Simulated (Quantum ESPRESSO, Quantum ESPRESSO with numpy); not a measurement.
# AlGaAs2 ([001] superlattice of 1 + 1 monolayers, cell built by hand): Seebeck coefficient, 300 K against p-type doping, fitted and tested on a withheld row

The structure was built from a prototype and need not be the compound's stable phase.

System: AlGaAs2 ([001] superlattice of 1 + 1 monolayers, cell built by hand), 1 Ga, 2 As and 1 Al in the cell, space group P-4m2. Cell as run: a = 4.013, b = 4.013, c = 5.654 Å, angles 90.0, 90.0, 90.0°, 4 atoms.

Method: DFT PBEsol, scalar-relativistic, plane waves, GBRV ultrasoft pseudopotentials (Quantum ESPRESSO 7.5). Settings shared by all rows: cutoff 45 Ry. A second conduction valley lies only 0.007 eV higher, about kT at 300 K or less and within the error of the functional, so it shares the electrons and the place of the minimum is not settled. At 300 K and 1e18 cm⁻³ the holes give a Lorenz number of 2.21e-8 V²/K², against 1.86e-8 for one parabolic band: non-parabolic or further bands raise it, and so does an edge that the interpolation resolves poorly, so the value is rough. Semilocal functionals usually give gaps that are too small, and light masses that are too light along with them. Spin–orbit coupling is left out, which can shift and split bands of the heavier elements.

Mean of the diagonal.

Results; the value marked ? is withheld:

```
p-type doping (cm⁻³)  Seebeck coefficient, 300 K (μV/K)
            1.000e17                              749.3
            1.000e18                                  ?
            3.000e18                              457.2
            1.000e19                              355.8
            3.000e19                              267.3
            1.000e20                              180.0
            3.000e20                              108.0
            1.000e21                               45.9
```

Q: What Seebeck coefficient, 300 K should the row at p-type doping = 1.000e18 cm⁻³ hold? Fit a suitable law to the other rows.

**Law.** For a non-degenerate semiconductor the Seebeck coefficient moves by (k/e) ln 10 = 198 μV/K for each decade of carriers, a straight line in log10 n. Only rows with |S| over 200 μV/K (a picked bound, near the onset of degeneracy) and past any maximum of |S| are used. In symbols, S = c0 + c1 log10 n, with Seebeck coefficient, 300 K in μV/K.

**Fit.** Least squares on 4 rows: the means are 18.4885 for log10 n and 457.4 for the value; the sums about the means are Sxx = 3.45453 and Sxy = -674.373. So c1 = Sxy/Sxx = -195.214 and c0 = 457.4 − c1 × 18.4885 = 4066.62.

```
p-type doping (cm⁻³)  log10 n  computed     fit  computed − fit
            1.000e17       17     749.3  747.98            1.32
            3.000e18   18.477     457.2  459.65           -2.45
            1.000e19       19     355.8  357.55           -1.75
            3.000e19   19.477     267.3  264.44            2.86
```

The slope is -195 μV/K a decade, 98 % of the non-degenerate 198.

**Prediction.** At p-type doping = 1.000e18 cm⁻³, log10 n = 18, so the law predicts 552.77 μV/K. The computed value is 551.2 μV/K, 1.57 below the prediction (0.3 % of it). The row lies between fitted rows, so this is an interpolation. The miss is smaller than the rms residual of the fit, 2.18.

Wall times in the study that this comes from, which may hold more runs than are used here (Quantum ESPRESSO's pw.x, PBEsol, AlGaAs2, 4 atoms, cutoff 45 Ry), all on 4 MPI ranks of Arm Neoverse N1, shared host:

| run | k-mesh | dense mesh | runs | wall time |
| --- | --- | --- | --- | --- |
| SCF | 4×4×4 | – | 1 | 14 s |
| cell relaxation | 6×6×4 | – | 1 | 2.6 min |
| SCF | 6×6×4 | – | 1 | 27 s |
| states at fixed density | 14×14×10 | 14×14×10 | 1 | 2.8 min |
| bands at fixed density | – | – | 2 | 47 s to 2.1 min each |

Each time is that of one step. Some steps read the files of earlier runs, which need not all be listed here.

[Launcher and loader lines and one remark on files are left out of these logs.]

[Logs are printed without paths, hosts, clocks, repeated set-up lines and the standing remarks that a program may print on its own settings, such as how far it seeks lower states.]

[Hosts, paths, dates, database ids (printed as entryN), source tags and the programs' standing remarks are cut or masked in the printed files.]
